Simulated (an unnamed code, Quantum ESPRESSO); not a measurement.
# Sr2SeO (invented, started as alpha-NaFeO2): band edges in two programs, part 2 of 4

How far can the band-edge numbers of Sr2SeO (invented, started as alpha-NaFeO2) be trusted? Compute them twice, with different programs.

Quantum ESPRESSO 7.5 and the unnamed code; DFT PBEsol, scalar-relativistic, plane waves, GBRV ultrasoft pseudopotentials (the session's first sound run).

So far. Step 2 (Ground state, Quantum ESPRESSO): At this level the gap is 1.81 eV on the k-mesh of the self-consistent run, which can miss the band edges.

## 3. Bands over the whole zone, Quantum ESPRESSO

A mesh of 12×12×12 points at fixed density shows where the extrema lie and feeds the interpolation.

File nscf.in:

```
 &control
  verbosity = 'high'
    calculation='nscf',
    prefix='x',
    outdir='./tmp',
    pseudo_dir='./pseudo',
 /
 &system
  nbnd = 26
    ibrav=0,
    nat=4,
    ntyp=3,
    ecutwfc=45.0,
    ecutrho=270.0,
    occupations='fixed',
 /
 &electrons
  diago_full_acc = .true.
  diago_thr_init = 1.0d-9
    conv_thr=1.0d-12,
    mixing_beta=0.7,
    electron_maxstep=100,
 /
ATOMIC_SPECIES
 O      15.9990  O.upf
 Se     78.9710  Se.upf
 Sr     87.6200  Sr.upf
CELL_PARAMETERS angstrom
     1.982431184    1.144557177    6.643391645
    -1.982431184    1.144557177    6.643391645
     0.000000000   -2.289114355    6.643391645
ATOMIC_POSITIONS crystal
 O      0.000000000   0.000000000   0.000000000
 Se     0.500000000   0.500000000   0.500000000
 Sr     0.263458745   0.263458745   0.263458745
 Sr     0.736541255   0.736541255   0.736541255
K_POINTS automatic
 12 12 12 0 0 0
```

Command:

```console
> OMP_NUM_THREADS=1 mpirun -n 4 pw.x -nk 4 -in nscf.in > nscf.out
```

What it wrote:

```text
[banner, memory and clock lines left out]
Program PWSCF v.7.5

     Atomic positions and unit cell read from directory:
     ./tmp/x.save/

     Message from routine setup:
     using ibrav=0 with symmetry is DISCOURAGED, use correct ibrav instead

     G-vector sticks info

     bravais-lattice index     =            0
     lattice parameter (alat)  =      13.2786  a.u.
     unit-cell volume          =     610.3421 (a.u.)^3
     number of atoms/cell      =            4
     number of atomic types    =            3
     number of electrons       =        32.00
     number of Kohn-Sham states=           26
     kinetic-energy cutoff     =      45.0000  Ry
     charge density cutoff     =     270.0000  Ry
     Exchange-correlation= SLA  PW   PSX  PSC
                           (   1   4  10   8   0   0   0)

     celldm(1)=  13.278563  celldm(2)=   0.000000  celldm(3)=   0.000000
     celldm(4)=   0.000000  celldm(5)=   0.000000  celldm(6)=   0.000000

     crystal axes: (cart. coord. in units of alat)
               a(1) = (   0.282128   0.162887   0.945448 )
               a(2) = (  -0.282128   0.162887   0.945448 )
               a(3) = (   0.000000  -0.325773   0.945448 )

     reciprocal axes: (cart. coord. in units 2 pi/alat)
               b(1) = (  1.772246  1.023207  0.352567 )
               b(2) = ( -1.772246  1.023207  0.352567 )
               b(3) = (  0.000000 -2.046414  0.352567 )

     PseudoPot. # 1 for O  read from file:
     ./pseudo/O.upf
     Pseudo is Ultrasoft + core correction, Zval =  6.0
     Using radial grid of  737 points,  5 beta functions with:
                l(1) =   0
                l(2) =   0
                l(3) =   1
                l(4) =   1
                l(5) =   2
     Q(r) pseudized with  8 coefficients,  rinner =    0.900   0.900   0.900
                                                       0.900   0.900

     PseudoPot. # 2 for Se read from file:
     ./pseudo/Se.upf
     Pseudo is Ultrasoft + core correction, Zval =  6.0
     Using radial grid of  877 points,  6 beta functions with:
                l(1) =   0
                l(2) =   0
                l(3) =   1
                l(4) =   1
                l(5) =   2
                l(6) =   2
     Q(r) pseudized with  8 coefficients,  rinner =    1.300   1.300   1.300
                                                       1.300   1.300

     PseudoPot. # 3 for Sr read from file:
     ./pseudo/Sr.upf
     Pseudo is Ultrasoft + core correction, Zval = 10.0
     Using radial grid of  883 points,  6 beta functions with:
                l(1) =   0
                l(2) =   0
                l(3) =   1
                l(4) =   1
                l(5) =   2
                l(6) =   2
     Q(r) pseudized with  6 coefficients,  rinner =    1.400   1.400   1.400
                                                       1.400   1.400

     atomic species   valence    mass     pseudopotential
     O                 6.00    15.99900     O ( 1.00)
     Se                6.00    78.97100     Se( 1.00)
     Sr               10.00    87.62000     Sr( 1.00)

     12 Sym. Ops., with inversion, found

   Cartesian axes

     site n.     atom                  positions (alat units)
         1        O      tau(   1) = (   0.0000000   0.0000000   0.0000000  )
         2        Se     tau(   2) = (   0.0000000  -0.0000000   1.4181720  )
         3        Sr     tau(   3) = (   0.0000000  -0.0000000   0.7472596  )
         4        Sr     tau(   4) = (   0.0000000  -0.0000000   2.0890843  )

   Crystallographic axes

     site n.     atom                  positions (cryst. coord.)
         1        O      tau(   1) = (  0.0000000  0.0000000  0.0000000  )
         2        Se     tau(   2) = (  0.5000000  0.5000000  0.5000000  )
         3        Sr     tau(   3) = (  0.2634587  0.2634587  0.2634587  )
         4        Sr     tau(   4) = (  0.7365413  0.7365413  0.7365413  )

     number of k points=   189
                       cart. coord. in units 2pi/alat
        k(    1) = (   0.0000000   0.0000000   0.0000000), wk =   0.0011574
        k(    2) = (   0.0000000  -0.1705345   0.0293805), wk =   0.0069444
        k(    3) = (   0.0000000  -0.3410690   0.0587611), wk =   0.0069444
        k(    4) = (   0.0000000  -0.5116035   0.0881416), wk =   0.0069444
        k(    5) = (   0.0000000  -0.6821380   0.1175222), wk =   0.0069444
        k(    6) = (   0.0000000  -0.8526725   0.1469027), wk =   0.0069444
        [...]

                       cryst. coord.
        k(    1) = (   0.0000000   0.0000000   0.0000000), wk =   0.0011574
        k(    2) = (   0.0000000   0.0000000   0.0833333), wk =   0.0069444
        k(    3) = (   0.0000000   0.0000000   0.1666667), wk =   0.0069444
        k(    4) = (   0.0000000   0.0000000   0.2500000), wk =   0.0069444
        k(    5) = (   0.0000000   0.0000000   0.3333333), wk =   0.0069444
        k(    6) = (   0.0000000   0.0000000   0.4166667), wk =   0.0069444
        [...]

     Dense  grid:    45689 G-vectors     FFT dimensions: (  72,  72,  72)

     Smooth grid:    24773 G-vectors     FFT dimensions: (  60,  60,  60)

     Check: negative core charge=   -0.000001

     The potential is recalculated from file :
     ./tmp/x.save/charge-density

     negative rho (up, down):  1.318E-01 0.000E+00
     Starting wfcs are   34 randomized atomic wfcs

     Band Structure Calculation
     Davidson diagonalization with overlap

     Computing kpt #:     1  of    48 on this pool

     Computing kpt #:     2  of    48 on this pool

     Computing kpt #:     3  of    48 on this pool

     Computing kpt #:     4  of    48 on this pool

     Computing kpt #:     5  of    48 on this pool

     Computing kpt #:     6  of    48 on this pool

     Computing kpt #:     7  of    48 on this pool

     Computing kpt #:     8  of    48 on this pool

     Computing kpt #:     9  of    48 on this pool

     Computing kpt #:    10  of    48 on this pool

     Computing kpt #:    11  of    48 on this pool

     Computing kpt #:    12  of    48 on this pool

     Computing kpt #:    13  of    48 on this pool

     Computing kpt #:    14  of    48 on this pool

     Computing kpt #:    15  of    48 on this pool

     Computing kpt #:    16  of    48 on this pool

[...]
Computing kpt #:    41  of    48 on this pool

     Computing kpt #:    42  of    48 on this pool

     Computing kpt #:    43  of    48 on this pool

     Computing kpt #:    44  of    48 on this pool

     Computing kpt #:    45  of    48 on this pool

     Computing kpt #:    46  of    48 on this pool

     Computing kpt #:    47  of    48 on this pool

     Computing kpt #:    48  of    48 on this pool

     ethr =  1.00E-09,  avg # of iterations = 40.2

     End of band structure calculation

          k = 0.0000 0.0000 0.0000 (  3057 PWs)   bands (ev):

   -26.1909 -26.1146  -9.4008  -8.1253  -8.1253  -8.0685  -8.0470  -8.0470
    -7.5693  -3.5981   4.4007   5.5095   5.5095   6.7953   7.6591   7.6591
     9.9214  11.8139  11.8139  11.8175  12.6276  13.2504  13.2504  13.7750
    14.4667  14.4667

          k = 0.0000-0.1705 0.0294 (  3079 PWs)   bands (ev):

   -26.1876 -26.1137  -9.3877  -8.1766  -8.1438  -8.1352  -8.0559  -8.0498
    -7.4826  -3.5836   4.4923   5.5142   5.5260   6.7112   7.3191   7.5922
    10.1498  11.6244  11.9926  12.0798  12.6609  13.3192  13.4800  13.4965
    14.4312  14.7478

          k = 0.0000-0.3411 0.0588 (  3099 PWs)   bands (ev):

   -26.1782 -26.1115  -9.3610  -8.3303  -8.2449  -8.1608  -8.0585  -8.0544
    -7.3569  -3.5367   4.7160   5.5127   5.5683   6.4570   6.7471   7.4296
    10.5866  11.2775  12.4806  12.5383  12.5718  13.3326  13.4872  14.1073
    14.4364  14.8840

          k = 0.0000-0.5116 0.0881 (  3095 PWs)   bands (ev):

   -26.1647 -26.1091  -9.3525  -8.4367  -8.3447  -8.1935  -8.0724  -8.0723
    -7.2848  -3.4603   4.9322   5.4693   5.6191   6.0666   6.4282   7.2427
    10.8796  11.1262  12.2474  12.8618  13.1458  13.5914  13.6963  14.5041
    14.6645  15.3032

     [... levels at further points cut ...]
          k = 0.0000 0.0000-0.5288 (  3092 PWs)   bands (ev):

   -26.1852 -26.1205  -9.3100  -8.3331  -8.1231  -8.1231  -8.0494  -8.0494
    -7.4015  -3.5751   5.2380   5.3167   5.6029   5.6029   7.4311   7.4311
    10.8667  11.8605  12.4982  12.4982  12.8360  13.1143  13.1143  13.2114
    14.1708  14.1708

     highest occupied, lowest unoccupied level (ev):     7.6591    9.4312

     XML data file, pseudopotentials, collected wavefunctions
```

This step gave:

| Item | Value |
| --- | --- |
| gap on the band mesh | 1.772 eV |

(Continued in part 3 of 4.)

[Launcher and loader lines and one remark on files are left out of these logs.]

[Logs are printed without paths, hosts, clocks, repeated set-up lines and the standing remarks that a program may print on its own settings, such as how far it seeks lower states.]

[Hosts, paths, dates, database ids (printed as entryN), source tags and the programs' standing remarks are cut or masked in the printed files.]
